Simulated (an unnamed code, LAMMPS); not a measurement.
# Rapidly quenched Fe37Si35Mg27 (at. %) (62 atoms): cheaper and dearer calculations compared, part 3 of 4

One fixed geometry of rapidly quenched Fe37Si35Mg27 (at. %) (62 atoms) is solved on a ladder of settings. A setting counts as converged where the r.m.s. difference of forces stays under 1 % of the r.m.s. force.

unnamed code; Kohn-Sham DFT, PBE, PAW (set soft_2), plane waves.

The cell: 23 Fe, 22 Si and 17 Mg. The quench rate of 6 K/ps is many orders above laboratory rates. The network of bonds at the start is that of the classical potential that made the cell. The Brillouin zone is sampled at Γ only, in a cell whose shortest periodic width is 11 Å.

So far. Step 6 (Functional PBEsol): Forces differ from the reference by 126 meV/Å r.m.s., 23 % of their size; the pressure by -2.8 GPa. Step 7 (Norm-conserving potentials (1225 eV)): Forces differ from the reference by 6.3 meV/Å r.m.s., 1.1 % of their size; the pressure by -0.046 GPa. It took 3.1 min and 47 cycles; the reference's time can't be set against it, since the two runs asked for unlike analyses.

## 8. A changed input

The input is spoilt on purpose; the run shows how that looks.

This step: Kohn-Sham DFT, PBE, PAW (set soft_2), localised support functions (low) (unnamed code).

Contents of input.yaml:

```yaml
crystal:
  lattice:
    - [10.70405, 0.0, 0.0]
    - [0.0, 10.70405, 0.0]
    - [0.0, 0.0, 10.70405]
  atoms:
    [... the 62 atom lines of step 3 ...]
magnetization:
  spin_polarized: true
kpoints:
  mp_grid: { grid: [1, 1, 1] }
hamiltonian:
  xc: pbe
scf:
  occupations: { method: fermi_dirac, width: 0.05 }
  eigensolver: { kind: { support_functions: { accuracy: low } } }
  max_iter: 60
  mixing: { beta: 1.0, preconditioner: none, ndim: 1 }
output:
  forces: true
```

The run is started by

```
$ dft run input.yaml --threads 8 --pin off --max-ram 15872MiB --backend cpu --events-out ev --progress --plain --runs-dir out
```

Numbers of over 12 decimals in the logs are rounded to 6 here.

The program printed:

```text
Warning: scf.eigensolver.kind.support_functions: disabling space-group detection — the functions' gradient is summed over unrotated k-points, so no spatial operation reduces the k-mesh or symmetrises the density; time reversal is kept, so that k and −k are solved as one point where they differ and the mesh holds both, and exact exchange and, on two spinor components, a DFT+U term hold to it where the run has them: [...]
Warning: no check for spin states of lower energy is made in this run (scf.lower_state_search: light). The run can end over another state (by tenths of an eV in cells tried, by over 1 eV under hybrids) or in an unstable one: set starting moments, hold other totals of two channels (2 μB apart; [...]
settings of this run that can trade accuracy for cost: scf.eigensolver.kind.support_functions; scf.eigensolver.kind.support_functions.accuracy: low [...]
Engine: dft, aarch64-unknown-linux-gnu
Pseudopotentials: kind: paw
Pseudopotential: Fe, paw, valence charge 16, recommended cutoff 420 eV (normal), Fe.paw
Pseudopotential: Si, paw, valence charge 4, recommended cutoff 420 eV (normal), Si.paw
Pseudopotential: Mg, paw, valence charge 10, recommended cutoff 420 eV (normal), Mg.paw
Functional definition: PBE
  parameter kappa = 0.804
  parameter beta = 0.066725
  exchange = pbe_x(kappa = kappa, mu = beta*pi^2/3)
  correlation = pbe_c(beta = beta)
Crystal: 62 atoms, lattice volume = 1226.435 Å³
Basis set: ecut = 420 eV, 23847 PW (Γ), exchange–correlation on 144×144×144 points (8 copies of the dense FFT grid, shifted against one another)
Bands: 406, of which v1, the nominal top of the filled ones, is band 313 counted from 1 (312 counted from 0)
Symmetry: 1 space group operations
k-points: 1
Non-local potential: Fe, projectors of the file, l = 0: 3, l = 1: 2, l = 2: 3, l = 3: 1
Non-local potential: Si, projectors of the file, l = 0: 2, l = 1: 2, l = 2: 2
Non-local potential: Mg, projectors of the file, l = 0: 3, l = 1: 2, l = 2: 1
PAW form: soft (Blöchl's): semilocal exchange-correlation on the pseudo side does not see the compensation charge
PAW one-centre angular grid: Fe, 590 points (default); XC on 64 Gauss nodes
PAW one-centre angular grid: Si, 110 points (default); XC on 64 Gauss nodes
PAW one-centre angular grid: Mg, 110 points (default); XC on 64 Gauss nodes
Initial density: superposition of atomic densities (chi_scale 0.1, normalization cell, long waves kept (reshape's long-wave potential 0.89 eV rms))
Starting moments: Σ|m| = 50.6 μB on 23 of 62 sites
Other spin states: not tried
Initial wavefunctions: pseudopotential atomic-orbital guess
Functional: x = pbe(κ = 0.804, μ = 0.219515), c = pbe(β = 0.066725)
SCF iter   1: F=—  HF=-149707.250304 eV  |F-HF|=—  |Δ(HF+E_count)|=         —  Δρ=7.35e-2 (↑3.06e-2 ↓7.35e-2)  dr2=2.09e2  dr2_m=1.13e1  M=37.989 μB ∫|m|=41.387 μB  β_m=1.00  ethr=1.00e-1
[...]
Mixer restart at iter 2: flushing history
SCF iter   3: F=—  HF=-187562.227274 eV  |F-HF|=—  |Δ(HF+E_count)|=    3.61e4  Δρ=9.31e-1 (↑9.31e-1 ↓9.30e-1)  dr2=1.02e5  dr2_m=2.93e0  M=-2.026 μB ∫|m|=7.617 μB  β_m=1.00  ethr=3.33e-2  κ⁻¹=1.0e0(r=1)
SCF iter   4: F=—  HF=-155479.717195 eV  |F-HF|=—  |Δ(HF+E_count)|=    3.21e4  Δρ=4.67e-1 (↑4.67e-1 ↓4.67e-1)  dr2=2.15e4  dr2_m=7.82e-1  M=-1.500 μB ∫|m|=6.276 μB  β_m=1.00  ethr=3.33e-2  κ⁻¹=1.0e0(r=1)
SCF iter   5: F=—  HF=-205279.014932 eV  |F-HF|=—  |Δ(HF+E_count)|=    4.98e4  Δρ=1.13e0 (↑1.13e0 ↓1.13e0)  dr2=1.49e5  dr2_m=1.59e0  M=-3.241 μB ∫|m|=13.515 μB  β_m=1.00  ethr=3.33e-2  κ⁻¹=1.0e0(r=1)
SCF iter   6: F=—  HF=-157745.025914 eV  |F-HF|=—  |Δ(HF+E_count)|=    4.75e4  Δρ=5.31e-1 (↑5.31e-1 ↓5.29e-1)  dr2=4.26e4  dr2_m=8.11e-1  M=1.870 μB ∫|m|=8.287 μB  β_m=1.00  ethr=3.33e-2  κ⁻¹=1.0e0(r=1)
SCF iter   7: F=—  HF=-225933.522762 eV  |F-HF|=—  |Δ(HF+E_count)|=    6.82e4  Δρ=1.06e0 (↑1.06e0 ↓1.06e0)  dr2=1.63e5  dr2_m=1.99e0  M=-1.556 μB ∫|m|=13.429 μB  β_m=1.00  ethr=3.33e-2  κ⁻¹=1.0e0(r=1)
SCF iter   8: F=—  HF=-159325.135510 eV  |F-HF|=—  |Δ(HF+E_count)|=    6.66e4  Δρ=5.39e-1 (↑5.39e-1 ↓5.38e-1)  dr2=4.03e4  dr2_m=1.56e0  M=0.082 μB ∫|m|=9.489 μB  β_m=1.00  ethr=3.33e-2  κ⁻¹=1.0e0(r=1)
SCF iter   9: F=—  HF=-248612.786014 eV  |F-HF|=—  |Δ(HF+E_count)|=         —  Δρ=1.20e0 (↑1.20e0 ↓1.20e0)  dr2=2.11e5  dr2_m=1.52e0  M=-0.000 μB ∫|m|=0.145 μB  β_m=1.00  ethr=3.33e-2  κ⁻¹=1.0e0(r=1)
[...]
spin-set hold was let go at iteration 30 (at or past its limit, not by a criterion on the site moments or on the charge that they waited for): the magnetisation degrees of freedom join the quasi-Newton model from the next iteration; the mixer history was flushed
[...]
SCF iter  51: F=—  HF=-195561.276494 eV  |F-HF|=—  |Δ(HF+E_count)|=    1.66e5  Δρ=8.93e-1 (↑8.93e-1 ↓8.84e-1)  dr2=1.44e5  dr2_m=5.28e0  M=10.809 μB ∫|m|=19.286 μB  β_m=1.00  ethr=3.33e-2  κ⁻¹=1.0e0(r=1)
SCF iter  52: F=—  HF=-352251.044906 eV  |F-HF|=—  |Δ(HF+E_count)|=    1.57e5  Δρ=1.45e0 (↑1.43e0 ↓1.45e0)  dr2=3.50e5  dr2_m=1.53e1  M=-14.607 μB ∫|m|=26.209 μB  β_m=1.20  ethr=3.33e-2  κ⁻¹=1.0e0(r=1)
[...]
SCF iter  57: F=—  HF=-166421.198541 eV  |F-HF|=—  |Δ(HF+E_count)|=    1.49e5  Δρ=6.69e-1 (↑6.68e-1 ↓6.69e-1)  dr2=6.86e4  dr2_m=7.28e0  M=7.665 μB ∫|m|=22.451 μB  β_m=1.00  ethr=3.33e-2  κ⁻¹=1.0e0(r=1)
SCF iter  58: F=—  HF=-302803.910637 eV  |F-HF|=—  |Δ(HF+E_count)|=    1.36e5  Δρ=1.33e0 (↑1.32e0 ↓1.33e0)  dr2=2.97e5  dr2_m=1.37e1  M=-8.405 μB ∫|m|=22.157 μB  β_m=1.00  ethr=3.33e-2  κ⁻¹=1.0e0(r=1)
SCF iter  59: F=—  HF=-165879.454611 eV  |F-HF|=—  |Δ(HF+E_count)|=    1.37e5  Δρ=7.04e-1 (↑7.04e-1 ↓6.87e-1)  dr2=5.58e4  dr2_m=5.11e0  M=1.190 μB ∫|m|=13.862 μB  β_m=1.20  ethr=3.33e-2  κ⁻¹=1.0e0(r=1)
SCF iter  60: F=—  HF=-268207.488719 eV  |F-HF|=—  |Δ(HF+E_count)|=    1.02e5  Δρ=1.32e0 (↑1.32e0 ↓1.30e0)  dr2=2.28e5  dr2_m=8.19e0  M=7.494 μB ∫|m|=21.623 μB  β_m=1.20  ethr=3.33e-2  κ⁻¹=1.0e0(r=1)
Error: did not converge after 60 iterations: dr2 = 2.28e5 (threshold 1.24e-5), under the density mixer `broyden`, which `scf.mixing.algorithm: auto` chose by the deck's other keys (type `scf.mixing.algorithm: broyden` to keep it); the orbitals of its last iteration put 3.95e0 electrons in one spin orbital (not within the limit of 2 on a converged state, `one_centre_occupation`), on the Fe atom at site 17 (counted from 0), in its partial waves of l = 1; [...]
```

Elapsed: 4.7 min, on 8 threads of Arm Neoverse V2, shared host; peak memory 2.9 GiB.

Residual by cycle:

cycle, log10 residual and a bar from the least value:
```
        1        2.3 
        6        4.6 #####################
       12        4.8 #######################
       17        5.4 ############################
       22        4.5 #####################
       28        5.1 ##########################
       33        4.7 ######################
       39        5.1 ##########################
       44        5.6 ##############################
       49        5.2 ###########################
       55        4.9 ########################
       60        5.4 ############################
```

No converged result was reached; the numbers in the log don't describe the system.

After 60 cycles the residual stands at 2.3e5, against 4.4e5 at cycle 31 and a least value of 209. The cap of 60 cycles in the input ended the loop.

The program's message: “Error: did not converge after 60 iterations: dr2 = 2.28e5 (threshold 1.24e-5), under the density mixer `broyden`, which `scf.mixing.algorithm: auto` chose by the deck's other keys (type `scf.mixing.al …”

The fault in the input: mixing far too strong (scf.mixing.beta = 1.0, scf.mixing.ndim = 1 and scf.mixing.preconditioner = "none"). The fix is to take out the scf.mixing keys.

## 9. Another setting: hamiltonian.xc = "r2scan"

The meta-GGA r2SCAN uses the kinetic energy density as well as the density and its gradient. Changed here: hamiltonian.xc = "r2scan".

This step: Kohn-Sham DFT, r2SCAN, PAW (set soft_2), plane waves (unnamed code).

input.yaml, the sections that differ from step 8:

```yaml
hamiltonian:
  xc: r2scan
scf:
  occupations: { method: fermi_dirac, width: 0.05 }
output:
  forces: true
  stress: true
  populations: true
  dos:
    method: { smearing: { sigma: 0.08 } }
    de: 0.1
    projected: { site_lists: { Fe: [Fe], Mg: [Mg], Si: [Si] } }
  eigenvalues: true
# crystal, magnetization, kpoints: as in step 8
```

The program printed:

```text
[...]
Crystal: 62 atoms, lattice volume = 1226.435 Å³
Basis set: ecut = 500 eV, 31103 PW (Γ), exchange–correlation on 320×320×320 points (64 copies of the dense FFT grid, shifted against one another)
Bands: 406, of which v1, the nominal top of the filled ones, is band 313 counted from 1 (312 counted from 0)
Symmetry: 1 space group operations
[...]
k-points: 1
[...]
Starting moments: Σ|m| = 50.6 μB on 23 of 62 sites
[...]
SCF iter   1: F=—  HF=-149960.788416 eV  |F-HF|=—  |Δ(HF+E_count)|=         —  Δρ=5.87e-2 (↑2.89e-2 ↓5.87e-2)  dr2=1.35e2  dr2_τ=2.64e-1  dr2_m=4.28e0  M=51.742 μB ∫|m|=56.562 μB  β_m=1.00  ethr=3.10e-3  ⟨swp⟩=6.0  Hψ=3069  notcnv=0  defer=14
[...]
SCF iter  29: F=-149960.146739 eV  HF=-149960.146739 eV  |F-HF|=1.95e-8  |Δ(HF+E_count)|=   2.19e-8  Δρ=9.22e-7 (↑5.53e-7 ↓9.22e-7)  dr2=4.35e-8  dr2_τ=9.67e-11  dr2_m=7.43e-10  M=56.807 μB ∫|m|=66.206 μB  ethr=6.70e-12  ⟨swp⟩=10.5  Hψ=3674  notcnv=0
SCF 1 converged in 29 iterations: F = -149960.146739 eV  dr2 = 4.35e-8
[...]
this state was not tested for a lower state beside it, because the mixer in use, unlike msr1, does not test its closes by its own steps (another_mixer; see scf.mixing.algorithm and scf.lower_state_search)
SCF converged after 29 iterations
Magnetization: 56.8066 μB (341.4033 up, 284.5967 down)
Absolute magnetization: 66.2335 μB (∫|ρ↑−ρ↓|, with the PAW one-centre terms)
[...]
Per-site moments (μB) at R_I (Å): [(2.467254, 0.932100), (2.213722, 0.954939), (2.510281, 0.927889), (2.428722, 0.949779), (2.756971, 0.965081), (2.349449, [...]
Free energy (F): -149960.146739 eV
[...]
Internal energy: -149959.918322 eV  (E = F + TS)
E sigma→0 (E₀):  -149960.032531 eV
Entropy (-TS):   -0.228417 eV (-3.684 meV/atom)
Fermi energy:    7.666128 eV
[...]
--- Forces (eV/Å), atoms counted from 1 ---
  atom   1  Fe     0.13619524     0.76116619    -0.37680908
  atom   2  Fe     0.14765321     0.20310675    -0.52235967
  atom   3  Fe    -1.31264655     0.27894715    -0.87907861
  atom   4  Fe    -0.81977003     0.40714140     1.00094043
  atom   5  Fe     0.03751098    -0.91292731    -1.15570054
  atom   6  Fe    -0.36153179     0.53304783     0.76586312
  atom   7  Fe     1.19714408     0.39776825    -0.15969941
  atom   8  Fe     0.12714563     0.75501212    -1.06068221
  atom   9  Fe     2.16420690     0.03103309     0.75091997
  atom  10  Fe    -0.27596319    -0.90049079     0.73089653
  atom  11  Fe     0.14656321    -0.58227616     0.76020743
  atom  12  Fe    -0.36041565    -0.03696146     0.29193519
  atom  13  Fe    -0.41194552    -0.10597548     1.70480123
  atom  14  Fe     0.57401334     0.91959447    -0.73583842
[...]
atom  61  Mg    -0.48910432    -0.08086151    -0.64333754
  atom  62  Mg    -0.44602367     0.00481664    -0.23169461
  max |Σ_I F_I| component: 4.26e-5 eV/Å
--- Stress (GPa, compression-positive) ---
       -1.267399      -0.863419      -0.137972
       -0.863410      -2.640122       0.751951
       -0.137974       0.751967      -0.928448
  P = ⅓ Tr σ = -1.6120 GPa (-16.120 kbar)
--- Band table (eV) ---
[...]
--- Löwdin populations: 62 sites ---
  site symbol       q [e]    m [muB]
     0     Fe     15.6822     2.6082
     1     Fe     15.5906     2.3200
     2     Fe     15.5964     2.6522
[...]
61     Mg      8.8975    -0.0347
  spilling = 0.016482 (of n_electrons = 626.000000)
```

Wall time 2.2 min (8 threads); peak memory 5 GiB.

Forces differ from the reference by 190 meV/Å r.m.s., 34 % of their size; the pressure by +1.2 GPa. The magnetic state differs (moment 56.8 against 43.2 μB, single sites by up to 0.9 μB), so this needn't be the setting's effect alone.

## 10. The ladder side by side

Differences are against the plane-wave reference (Kohn-Sham DFT, PBE, PAW (set soft_2), plane waves), whose r.m.s. force component is 0.552 eV/Å. Energies are set beside the reference only for runs with its functional, potentials and electron count. The program adds a Pulay correction for the finite basis to its stress, so pressure follows the cutoff otherwise than in a code without one. Times are for 8 threads of Arm Neoverse V2, shared host. The reference's time includes ELF and grids, which some other runs skip.

```csv
run,"Δ force, r.m.s. (meV/Å)",share of r.m.s. force (%),Δ energy (meV/atom),Δ pressure (GPa),cycles,time,host memory (GiB),moment (μB)
reference,-,-,-,-,31,48 s,2.8,43.2
functional revPBE,64.1,11.6,-,1.57,31,46 s,2.8,44.1
cutoff 350 eV,7.87,1.43,12.9,0.0793,28,36 s,2.3,43.3
functional PBEsol,126,22.8,-,-2.83,30,45 s,2.8,42.5
norm-conserving potentials (1225 eV),6.34,1.15,-,-0.0457,47,3.1 min,11,43.1
hamiltonian.xc = "r2scan" †,190,34.5,-,1.24,29,2.2 min,5.0,56.8
```

† The run ended on another magnetic state or by a fallback minimiser, so its differences needn't be the setting's alone.

## 11. The reference in detail

With the settings judged, the reference run is read for its physics.

Length of the force by element:

```csv
element,coordination,atoms,mean length of the force (eV/Å),spread,least,most
Fe,all,23,1.04,0.444,0.211,2.24
Mg,all,17,0.605,0.177,0.288,0.949
Si,all,22,0.833,0.487,0.196,2.15
```

Magnetic moments by element:

```csv
element,coordination,atoms,mean moment (μB),spread,least,most
Fe,all,23,1.90,0.283,1.36,2.50
Mg,all,17,-0.0133,0.0094,-0.0305,0.0068
Si,all,22,-0.0413,0.0284,-0.0736,0.0255
```

States in the cell by windows of 1 eV, zero at the Fermi level; the larger projections on atomic orbitals stand beside the total:

```csv
from (eV),to (eV),total up,total down,Fe d,Si p,Si s,Mg s,Fe s
-18,-11,0.0,0.0,0.0,0.0,0.0,0.0,0.0
-11,-10,1.4,1.5,0.0,0.2,1.4,0.0,1.2
-10,-9,4.8,4.8,0.3,1.1,5.6,0.3,2.3
-9,-8,7.7,7.7,1.2,1.7,9.9,0.9,1.6
-8,-7,5.0,3.8,1.2,1.3,5.2,0.4,0.5
-7,-6,3.1,4.3,0.9,1.2,4.4,0.5,0.2
-6,-5,6.4,2.6,2.3,4.1,0.5,0.5,1.5
-5,-4,14.9,11.4,8.5,11.1,1.4,2.6,2.3
-4,-3,29.4,14.9,23.5,14.1,1.3,3.0,1.4
-3,-2,36.5,22.1,37.4,13.9,1.4,3.0,1.2
-2,-1,43.8,28.0,53.3,10.2,1.3,2.8,1.4
-1,0,21.7,30.3,32.9,9.2,1.4,3.0,1.6
0,1,15.3,37.4,32.5,8.0,1.4,3.8,1.6
1,2,12.7,26.2,17.8,8.8,1.4,3.2,1.8
2,3,12.9,14.8,5.2,9.1,1.3,2.4,1.6
3,4,13.3,14.3,3.5,8.1,1.2,1.9,1.9
```

The curve was stored every 0.100 eV, coarse against its broadening of 0.08 eV, so these counts are rough.

The stored curve holds about 306 of the 626 electrons; the rest, give or take the few that broadening carries across the Fermi level, lie in deeper levels below its range.

The levels nearest the highest filled one (over half full), pooled over k-points and spins:

```csv
level less the highest filled one (eV),occupation
-0.0905,0.897
-0.0766,0.868
-0.0717,0.857
-0.0538,0.807
-0.0156,0.661
0,0.588
0.0232,0.473
0.0515,0.337
0.101,0.158
0.114,0.127
0.121,0.112
0.150,0.067
```

(Part 3 of 4 ends here.)

[Logs are printed without paths, hosts, clocks, repeated set-up lines and the standing remarks that a program may print on its own settings, such as how far it seeks lower states.]

[Hosts, paths, dates, database ids (printed as entryN), source tags and the programs' standing remarks are cut or masked in the printed files.]
